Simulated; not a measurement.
# The 2H-MoSe2 bilayer (2H stacking) under a gate

Wanted: Fermi level and gate voltage of the 2H-MoSe2 bilayer (2H stacking) as it is charged.

Program: an electronic-structure code. Level of theory: plane-wave DFT, LDA, built-in PAW, in the first sound run; inputs show where later runs differ. Results are calculated unless marked as measured.

### 1. The structure

The cell holds 6 atoms: 4 Se and 2 Mo. Its edges and angles: a = 3.320 Å, b = 3.320 Å, c = 51.362 Å, α = 90.0°, β = 90.0°, γ = 120.0°. Regions: layer 1: 2H-MoSe2, 3 atoms (2 Se and 1 Mo); layer 2: 2H-MoSe2, 3 atoms (2 Se and 1 Mo). Vacuum lies along c.

### 2. Relaxation

The starting cell is a guess, so the in-plane lattice and the atoms are relaxed first, with the slab cut off from its images along the normal.

input.yaml reads:

```yaml
crystal:
  lattice:
    - [3.32, 0.0, 0.0]
    - [-1.66, 2.8752043406, 0.0]
    - [0.0, 0.0, 51.362127347]
  atoms:
    - { symbol: Se, position: [0.3333333333, 0.6666666667, 0.4010737301] }
    - { symbol: Mo, position: [0.0, 0.0, 0.4354479262] }
    - { symbol: Se, position: [0.3333333333, 0.6666666667, 0.4698221222] }
    - { symbol: Se, position: [0.0, 0.0, 0.5301778778] }
    - { symbol: Mo, position: [0.3333333333, 0.6666666667, 0.5645520738] }
    - { symbol: Se, position: [0.0, 0.0, 0.5989262699] }
  periodic: [true, true, false]
kpoints:
  mp_grid: { grid: [12, 12, 1] }
hamiltonian:
  xc: lda
scf:
  occupations: { method: fermi_dirac, width: 0.05 }
  convergence: { dr2_threshold: 1.0e-09 }
relax:
  f_tol: 0.004
  max_steps: 90
  cell: {}
output:
  write_potential: true
  write_density: true
  volumetric_format: npy
```

Command:

```
$ dft run input.yaml --threads 4 --pin off --max-ram 12288MiB --backend cpu --events-out ev --progress --plain --runs-dir out
```

Numbers of over 12 decimals in the logs are rounded to 6 here.

Output:

```text
Warning: relax.cell: scf.convergence.dr2_threshold = 1e-9 eV is looser than the 1.4759734435e-10 eV advised for a relaxation that steers and ends on the stress (1e-10 eV for each atom of the cell: 6, times the square of relax.cell.stress_2d_tol = 0.05 N/m over 20.2 Å (the atoms' height at the walk's start and 5 Å past either face), 2.480e-2 GPa, over a crystal's default 0.05). What an SCF threshold leaves in a stress goes as its square root, and in the free energy as the threshold itself, and one threshold admits the most on a small cell: [figures from the program's tests cut] Set scf.convergence.dr2_threshold to 1.4759734435e-10 eV or tighter. [rest of the remark cut]
Engine: dft, aarch64-unknown-linux-gnu
Pseudopotentials: kind: paw
Pseudopotential: Se, paw, valence charge 16, recommended cutoff 420 eV (normal), Se.paw
Pseudopotential: Mo, paw, valence charge 14, recommended cutoff 420 eV (normal), Mo.paw
Functional definition: SPW92
  exchange = slater_x
  correlation = pw_c
Crystal: 6 atoms, lattice volume = 490.286 Å³
Basis set: ecut = 420 eV, 9735 PW (Γ)
Bands: 56, of which v1, the nominal top of the filled ones, is band 46 counted from 1 (45 counted from 0)
Symmetry: 12 space group operations
Space group: P-3m1 (ITA 164), of the structure as read, at distance tolerance 7.9e-5 Å
k-points: 19 of 144
Non-local potential: Se, projectors of the file, l = 0: 2, l = 1: 2, l = 2: 3, l = 3: 1
Non-local potential: Mo, projectors of the file, l = 0: 3, l = 1: 2, l = 2: 2, l = 3: 1
PAW form: soft (Blöchl's): semilocal exchange-correlation on the pseudo side does not see the compensation charge
PAW frozen core: Se, regenerated for the run's functional, and the local potential with it (the file was generated under x = pbe(κ = 0.804, μ = 0.219515), c = pbe(β = 0.066725))
PAW frozen core: Mo, regenerated for the run's functional, and the local potential with it (the file was generated under x = pbe(κ = 0.804, μ = 0.219515), c = pbe(β = 0.066725))
PAW one-centre angular grid: Se, 590 points (default); XC on 64 Gauss nodes
PAW one-centre angular grid: Mo, 590 points (default); XC on 64 Gauss nodes
Initial density: superposition of atomic densities (neutral atoms: chi_scale 0, normalization atom), corrected by the library's trained network
Initial wavefunctions: pseudopotential atomic-orbital guess
Functional: x = slater, c = lda
SCF iter   1: F=—  HF=-31222.370244 eV  |F-HF|=—  |Δ(HF+E_count)|=         —  Δρ=4.30e-3  dr2=2.20e-1  ethr=1.77e-3  ⟨swp⟩=16.0  Hψ=6093  notcnv=0
preconditioner: auto → Resta (q_TF=auto, 2.064 Å⁻¹)  ε∞=2.6  [insulator: Δε(μ)=1.011 eV  Ē_g=8.008 eV  σ=0.050 eV  W_gap=1.00  n_scr=32 (ndim 8)  ℏωp=10.1 eV  f_vac=0.732  D(μ)=0.00/eV (n_scr^D=0)  ε∞_Penn≈2.6  vacuum switching on, ρ_ref=4.7e-3 e/Å³]
SCF iter   2: F=—  HF=-31222.406581 eV  |F-HF|=—  |Δ(HF+E_count)|=   3.63e-2  Δρ=4.42e-3  dr2=6.47e-1  ethr=2.40e-4  ⟨swp⟩=3.8  Hψ=2203  notcnv=0  defer=38  recentre
SCF iter   3: F=—  HF=-31222.356795 eV  |F-HF|=—  |Δ(HF+E_count)|=   4.98e-2  Δρ=2.45e-3  dr2=3.34e-2  ethr=2.40e-4  ⟨swp⟩=3.1  Hψ=1619  notcnv=0  defer=38
SCF iter   4: F=—  HF=-31222.356865 eV  |F-HF|=—  |Δ(HF+E_count)|=   6.99e-5  Δρ=9.63e-4  dr2=1.25e-2  ethr=3.63e-5  ⟨swp⟩=2.8  Hψ=1585  notcnv=0  defer=38
SCF iter   5: F=—  HF=-31222.356434 eV  |F-HF|=—  |Δ(HF+E_count)|=   4.31e-4  Δρ=3.04e-4  dr2=6.25e-4  ethr=1.36e-5  ⟨swp⟩=2.8  Hψ=1404  notcnv=0  defer=38
SCF iter   6: F=—  HF=-31222.356275 eV  |F-HF|=—  |Δ(HF+E_count)|=   1.60e-4  Δρ=1.65e-4  dr2=9.72e-5  ethr=6.80e-7  ⟨swp⟩=2.8  Hψ=1597  notcnv=0  defer=38
SCF iter   7: F=—  HF=-31222.356279 eV  |F-HF|=—  |Δ(HF+E_count)|=   4.70e-6  Δρ=3.97e-5  dr2=9.49e-6  ethr=1.06e-7  ⟨swp⟩=3.0  Hψ=2206  notcnv=0  defer=38
SCF iter   8: F=—  HF=-31222.356258 eV  |F-HF|=—  |Δ(HF+E_count)|=   2.14e-5  Δρ=1.51e-5  dr2=1.05e-6  ethr=1.03e-8  ⟨swp⟩=3.5  Hψ=2306  notcnv=0  defer=38
SCF iter   9: F=—  HF=-31222.356128 eV  |F-HF|=—  |Δ(HF+E_count)|=   1.30e-4  Δρ=6.75e-6  dr2=2.21e-7  ethr=1.14e-9  ⟨swp⟩=2.9  Hψ=1605  notcnv=0  defer=38
SCF iter  10: F=—  HF=-31222.356129 eV  |F-HF|=—  |Δ(HF+E_count)|=   1.80e-7  Δρ=1.07e-6  dr2=5.77e-9  ethr=2.40e-10  ⟨swp⟩=3.2  Hψ=1957  notcnv=0  defer=38
SCF iter  11: F=-31222.356129 eV  HF=-31222.356129 eV  |F-HF|=0.00e0  |Δ(HF+E_count)|=   1.14e-8  Δρ=2.14e-7  dr2=5.79e-10  ethr=1.09e-12  ⟨swp⟩=12.8  Hψ=8098  notcnv=0
SCF 1 converged in 11 iterations: F = -31222.356129 eV  dr2 = 5.79e-10
  greatest PAW one-centre occupation: 1.000 electrons in one spin orbital (limit 2), on the Se atom at site 3 (counted from 0), in its partial waves of l = 2
relax step   1: F+E_penalty+E_count = -31222.35612859 eV  Δ(F+E_penalty+E_count) = +0.000e0 eV  max|allowed force component| = 1.960e0 eV/Å  Δτ_max = 0.0000 Å  P = -13.457 N/m  Ω = 490.286 Å³  fix = [c, alpha, beta]  reactions: c -0.000 N/m  (11 SCF iters, accepted)
Crystal: 6 atoms, lattice volume = 477.784 Å³
Basis set: ecut = 420 eV, 9507 PW (Γ)
Initial density: handed on by an earlier stage of this run
Initial wavefunctions: those handed on with the density
iter 1 solved again at ethr=5.09e-4 eV; its pass at ethr=3.10e-3 eV (dr2=4.69e-1 eV) is discarded
SCF iter   1: F=—  HF=-31222.880672 eV  |F-HF|=—  |Δ(HF+E_count)|=         —  Δρ=7.41e-3  dr2=4.74e-1  ethr=5.09e-4  ⟨swp⟩=2.6  Hψ=6826  notcnv=0
preconditioner: auto → Resta (q_TF=auto, 2.073 Å⁻¹)  ε∞=2.4  [insulator: Δε(μ)=0.919 eV  Ē_g=8.728 eV  σ=0.050 eV  W_gap=1.00  n_scr=32 (ndim 8)  ℏωp=10.2 eV  f_vac=0.740  D(μ)=0.00/eV (n_scr^D=0)  ε∞_Penn≈2.4  vacuum switching on, ρ_ref=5.5e-3 e/Å³]
SCF iter   2: F=—  HF=-31222.862860 eV  |F-HF|=—  |Δ(HF+E_count)|=   1.78e-2  Δρ=6.24e-3  dr2=4.50e-1  ethr=5.09e-4  ⟨swp⟩=3.8  Hψ=2062  notcnv=0
SCF iter   3: F=—  HF=-31222.803865 eV  |F-HF|=—  |Δ(HF+E_count)|=   5.90e-2  Δρ=2.33e-3  dr2=2.50e-2  ethr=4.89e-4  ⟨swp⟩=3.0  Hψ=1828  notcnv=0  defer=38
SCF iter   4: F=—  HF=-31222.796312 eV  |F-HF|=—  |Δ(HF+E_count)|=   7.55e-3  Δρ=5.44e-4  dr2=2.00e-3  ethr=2.72e-5  ⟨swp⟩=3.8  Hψ=2005  notcnv=0  defer=38
SCF iter   5: F=—  HF=-31222.796205 eV  |F-HF|=—  |Δ(HF+E_count)|=   1.07e-4  Δρ=2.00e-4  dr2=1.47e-3  ethr=2.17e-6  ⟨swp⟩=3.9  Hψ=2158  notcnv=0  defer=38
SCF iter   6: F=—  HF=-31222.796095 eV  |F-HF|=—  |Δ(HF+E_count)|=   1.10e-4  Δρ=1.17e-4  dr2=6.50e-5  ethr=1.60e-6  ⟨swp⟩=2.3  Hψ=1226  notcnv=0  defer=38
SCF iter   7: F=—  HF=-31222.796109 eV  |F-HF|=—  |Δ(HF+E_count)|=   1.34e-5  Δρ=2.26e-5  dr2=5.02e-6  ethr=7.07e-8  ⟨swp⟩=3.8  Hψ=1965  notcnv=0  defer=38
[...]
SCF iter  10: F=—  HF=-31222.992328 eV  |F-HF|=—  |Δ(HF+E_count)|=   7.48e-9  Δρ=3.97e-7  dr2=1.37e-9  ethr=1.07e-11  ⟨swp⟩=3.4  Hψ=2424  notcnv=0  defer=20
SCF iter  11: F=-31222.992328 eV  HF=-31222.992328 eV  |F-HF|=9.82e-11  |Δ(HF+E_count)|=  3.17e-10  Δρ=1.14e-7  dr2=2.08e-10  ethr=1.09e-12  ⟨swp⟩=11.9  Hψ=7486  notcnv=0
SCF 3 converged in 11 iterations: F = -31222.992328 eV  dr2 = 2.08e-10
relax step   3: F+E_penalty+E_count = -31222.99232820 eV  Δ(F+E_penalty+E_count) = -1.963e-1 eV  max|allowed force component| = 2.392e-1 eV/Å  Δτ_max = 0.1927 Å  P = -0.073 N/m  Ω = 465.830 Å³  energy of the carried Pulay correction = +1.076e-3 eV  fix = [c, alpha, beta]  reactions: c -0.000 N/m  (11 SCF iters, accepted)
[...]
relax step   4: F+E_penalty+E_count = -31222.99926451 eV  Δ(F+E_penalty+E_count) = -6.936e-3 eV  max|allowed force component| = 4.192e-2 eV/Å  Δτ_max = 0.0827 Å  P = -0.010 N/m  Ω = 468.716 Å³  energy of the carried Pulay correction = +9.462e-4 eV  fix = [c, alpha, beta]  reactions: c -0.000 N/m  (11 SCF iters, accepted)
[...]
relax step   5: F+E_penalty+E_count = -31222.99874892 eV  Δ(F+E_penalty+E_count) = +5.156e-4 eV  max|allowed force component| = 7.371e-2 eV/Å  Δτ_max = 0.0730 Å  P = -0.141 N/m  Ω = 469.755 Å³  energy of the carried Pulay correction = +8.996e-4 eV  fix = [c, alpha, beta]  (10 SCF iters, rejected (line search))
[...]
relax step   6: F+E_penalty+E_count = -31223.00053567 eV  Δ(F+E_penalty+E_count) = -1.271e-3 eV  max|allowed force component| = 2.378e-3 eV/Å  Δτ_max = 0.0302 Å  P = +0.001 N/m  Ω = 468.774 Å³  energy of the carried Pulay correction = +9.435e-4 eV  fix = [c, alpha, beta]  reactions: c +0.000 N/m  (10 SCF iters, accepted)
[...]
relax step   7: F+E_penalty+E_count = -31223.00056185 eV  Δ(F+E_penalty+E_count) = -2.618e-5 eV  max|allowed force component| = 4.770e-4 eV/Å  Δτ_max = 0.0047 Å  P = +0.001 N/m  Ω = 468.733 Å³  energy of the carried Pulay correction = +9.454e-4 eV  fix = [c, alpha, beta]  reactions: c +0.000 N/m  (9 SCF iters, accepted)
Initial wavefunctions: pseudopotential atomic-orbital guess (no wavefunctions were taken with the density)
iter 1 solved again at ethr=2.16e-7 eV; its pass at ethr=3.10e-3 eV (dr2=1.99e-4 eV) is discarded
SCF iter   1: F=—  HF=-31222.999744 eV  |F-HF|=—  |Δ(HF+E_count)|=         —  Δρ=2.11e-5  dr2=2.77e-7  ethr=2.16e-7  ⟨swp⟩=6.9  Hψ=11168  notcnv=0
preconditioner: auto → Resta (q_TF=auto, 2.080 Å⁻¹)  ε∞=2.4  [insulator: Δε(μ)=1.123 eV  Ē_g=8.624 eV  σ=0.050 eV  W_gap=1.00  n_scr=34 (ndim 8)  ℏωp=10.3 eV  f_vac=0.741  D(μ)=0.00/eV (n_scr^D=0)  ε∞_Penn≈2.4  vacuum switching on, ρ_ref=5.4e-3 e/Å³]
SCF iter   2: F=—  HF=-31222.999608 eV  |F-HF|=—  |Δ(HF+E_count)|=   1.36e-4  Δρ=1.16e-5  dr2=1.38e-7  ethr=3.01e-10  ⟨swp⟩=5.1  Hψ=3283  notcnv=0
SCF iter   3: F=—  HF=-31222.999608 eV  |F-HF|=—  |Δ(HF+E_count)|=   6.20e-8  Δρ=4.86e-6  dr2=1.18e-7  ethr=1.50e-10  ⟨swp⟩=2.9  Hψ=1731  notcnv=0
SCF iter   4: F=—  HF=-31222.999608 eV  |F-HF|=—  |Δ(HF+E_count)|=   2.72e-9  Δρ=2.64e-6  dr2=6.36e-8  ethr=1.28e-10  ⟨swp⟩=2.9  Hψ=1547  notcnv=0
SCF iter   5: F=—  HF=-31222.999608 eV  |F-HF|=—  |Δ(HF+E_count)|=   5.78e-9  Δρ=8.72e-7  dr2=5.79e-9  ethr=6.91e-11  ⟨swp⟩=2.1  Hψ=1324  notcnv=0
SCF iter   6: F=—  HF=-31222.999608 eV  |F-HF|=—  |Δ(HF+E_count)|=  1.96e-10  Δρ=2.51e-7  dr2=1.46e-9  ethr=6.29e-12  ⟨swp⟩=2.8  Hψ=1498  notcnv=0
SCF iter   7: F=-31222.999608 eV  HF=-31222.999608 eV  |F-HF|=3.42e-10  |Δ(HF+E_count)|=  2.76e-10  Δρ=6.73e-8  dr2=1.43e-11  ethr=1.09e-12  ⟨swp⟩=15.9  Hψ=7748  notcnv=0
SCF 8 converged in 7 iterations: F = -31222.999608 eV  dr2 = 1.43e-11
relax step   8: F+E_penalty+E_count = -31222.99960834 eV  Δ(F+E_penalty+E_count) = +9.535e-4 eV  max|allowed force component| = 4.814e-4 eV/Å  Δτ_max = 0.0000 Å  P = +0.001 N/m  Ω = 468.733 Å³  fix = [c, alpha, beta]  reactions: c +0.000 N/m  stress off target by 7.02e-4 N/m on what of the cell is left free  SCF on the basis re-selected at this cell (its energy is not comparable with the rows above)  (7 SCF iters)
basis re-selected at this cell: Δ(F+E_penalty+E_count) = +9.535e-4 eV, ΔP = +0.000 N/m vs the last step (what re-selecting the basis moved, of the pressure what is left beyond the Pulay correction that the steps carried, after the strain that the cell walked since its last selection, with what the two solves' SCF thresholds leave and, on support functions, any second-order correction that the steps lacked; it is no m [...]
WARN: The output density's exchange-correlation potential varies sharply where the density is thin. Do not read a vacuum level from v_tot or v_xc, or from such a field of the output density. On a cell that repeats whose density bears no net charge and no dipole along the vacuum's axis use v_es (v_loc + v_h of the components); under efield.dipole_correction with no amplitude use v_es + v_field, which holds any externa [...]
SCF converged after 7 iterations
Free energy (F): -31222.999608 eV
Harris-Foulkes:  -31222.999608 eV  (|F-HF|=3.42e-10)
Internal energy: -31222.999607 eV  (E = F + TS)
E sigma→0 (E₀):  -31222.999608 eV
Entropy (-TS):   -0.000001 eV (-0.000 meV/atom)
Fermi energy:    -4.778403 eV
--- Per-component energies (eV) ---
  E_band       = -3253.300887
  E_kinetic    = 1366.968688
  E_local      = -750841.315727  (includes V_loc(G=0)·N_el)
  E_nonlocal   = -2059.316069
  E_hartree    = 374289.399954
  E_xc         = -783.228663
  E_vxc        = -856.487521  (∫ρ·V_xc dr)
  E_paw        = -13487.388514  (= ΣΔE_a)
  E_vpaw       = 558.051545  (= ΣTr[D̂ρ^β])
  E_aug_tail   = -0.002417  (compensation charges beyond the density's cutoff)
  E_ewald      = 360282.068059
  E_core_change = 9.815082  (= ΣΔE_core)
  E_smearing   = -0.000001  (= −TS)
  E_closure    = -0.000000  (closes the sum)
  Σ components = -31222.999608   (vs F -31222.999608, Δ=0.00e0)
--- Forces (eV/Å), atoms counted from 1 ---
  atom   1  Se     0.00000000    -0.00000000     0.00027414
  atom   2  Mo     0.00000000     0.00000000    -0.00048144
  atom   3  Se     0.00000000    -0.00000000    -0.00038442
  atom   4  Se     0.00000000     0.00000000     0.00038442
  atom   5  Mo     0.00000000    -0.00000000     0.00048144
  atom   6  Se    -0.00000000     0.00000000    -0.00027414
  max |Σ_I F_I| component: 1.16e-18 eV/Å
--- 2D stress c σ (N/m, compression-positive) ---
        0.000702       0.000000       0.000000
        0.000000       0.000702      -0.000000
        0.000000      -0.000000       0.000000
  P = ½ c Tr σ = 0.0007 N/m
--- Band table (eV; the first three rows and the last of 19) ---
  k-point 0: bands = [... 42 lower, -6.6666, -6.6666, -6.1086, -5.2993, -2.5548, -2.5548, -2.5009, -2.5009, ... 6 higher]
  k-point 1: bands = [... 42 lower, -6.6481, -6.4020, -6.0937, -5.4053, -2.8088, -2.8008, -2.7093, -2.6444, ... 6 higher]
  k-point 2: bands = [... 42 lower, -6.7630, -6.3928, -6.1686, -5.8337, -3.4843, -3.2634, -3.1400, -2.8720, ... 6 higher]
  k-point 18: bands = [... 42 lower, -7.6972, -7.6972, -5.6468, -5.5167, -3.9351, -3.9351, -3.3211, -2.7037, ... 6 higher]
  the weakly bound empty levels are not read free of the cell's end (no_gap_told)
--- Relaxed structure (7 steps of the walk, 6 accepted, 1 SCFs on fresh bases) ---
  F+E_penalty+E_count = -31222.99960834 eV   max|allowed force component| = 4.814e-4 eV/Å   (the final SCF, on the basis selected at the relaxed cell)
  cell:  # Å, volume = 468.7326 Å³
    - [3.246204, 0, 0]
    - [-1.623102, 2.811295, 0]
    - [0, 0, 51.362127347]
  atoms:
    - { symbol: Se, position: [0.333333, 0.666667, 0.405844] }
    - { symbol: Mo, position: [1.074736741434529e-17, -5.088522196306342e-17, 0.438060] }
    - { symbol: Se, position: [0.333333, 0.666667, 0.470355] }
    - { symbol: Se, position: [8.946717114320004e-18, -5.0885221963063406e-17, 0.529645] }
    - { symbol: Mo, position: [0.333333, 0.666667, 0.561940] }
    - { symbol: Se, position: [6.520574178885346e-18, -5.08852219630634e-17, 0.594156] }
```

Elapsed: 74 s, on 4 threads of Arm Neoverse V1, shared host; peak memory 1.2 GiB.

Step by step:

```csv
step,energy less that of the first step (eV),largest force component (eV/Å),volume (Å³)
1,0.0000,1.9596,490.29
2,-0.4398,1.3415,477.78
3,-0.6362,0.2392,465.83
4,-0.6431,0.0419,468.72
5,-0.6426,0.0737,469.76
6,-0.6444,0.0024,468.77
7,-0.6444,0.0005,468.73
8*,-0.6435,0.0005,468.73
```

Relaxation steps marked * repeat the geometry before them on a plane-wave basis chosen anew for their cell, so energy and pressure can jump there. Relaxation step 5 was tried and not accepted.

The run keeps the 12 symmetry operations that it works with, so distortions that break them were not tested.

```csv
cell as run,before,after,change
a (Å),3.320,3.246,-2.2 %
b (Å),3.320,3.246,-2.2 %
```

The atoms that moved most (Å, along periodic axes as changes of fractional coordinates times the final cell, across vacuum about the mean position):

```csv
atom,dx,dy,dz,length
Se6,0.000,0.000,-0.245,0.245
Se1,0.000,0.000,0.245,0.245
Mo2,0.000,0.000,0.134,0.134
Mo5,0.000,0.000,-0.134,0.134
Se4,0.000,0.000,-0.027,0.027
Se3,0.000,0.000,0.027,0.027
```

The relaxed structure:

```cif
data_structure
_symmetry_space_group_name_H-M 'P 1'
_symmetry_Int_Tables_number 1
_cell_length_a 3.2462
_cell_length_b 3.2462
_cell_length_c 51.3621
_cell_angle_alpha 90.000
_cell_angle_beta 90.000
_cell_angle_gamma 120.000
_cell_volume 468.73
loop_
_atom_site_label
_atom_site_type_symbol
_atom_site_fract_x
_atom_site_fract_y
_atom_site_fract_z
_atom_site_occupancy
Se1 Se 0.33333 0.66667 0.40584 1
Mo2 Mo 0.00000 0.00000 0.43806 1
Se3 Se 0.33333 0.66667 0.47036 1
Se4 Se 0.00000 0.00000 0.52964 1
Mo5 Mo 0.33333 0.66667 0.56194 1
Se6 Se 0.00000 0.00000 0.59416 1
```

The lattice constant a goes from 3.320 to 3.246 Å.

[end of part 1 of 4]

[Logs are printed without paths, hosts, clocks, repeated set-up lines and the standing remarks that a program may print on its own settings, such as how far it seeks lower states.]

[Hosts, paths, dates, database ids (printed as entryN), source tags and the programs' standing remarks are cut or masked in the printed files.]

[Maps of the electrostatic potential energy from the program leave out the sawtooth potential of an applied field or a dipole correction, so their vacuum need not be flat; planar profiles and work functions include it.]
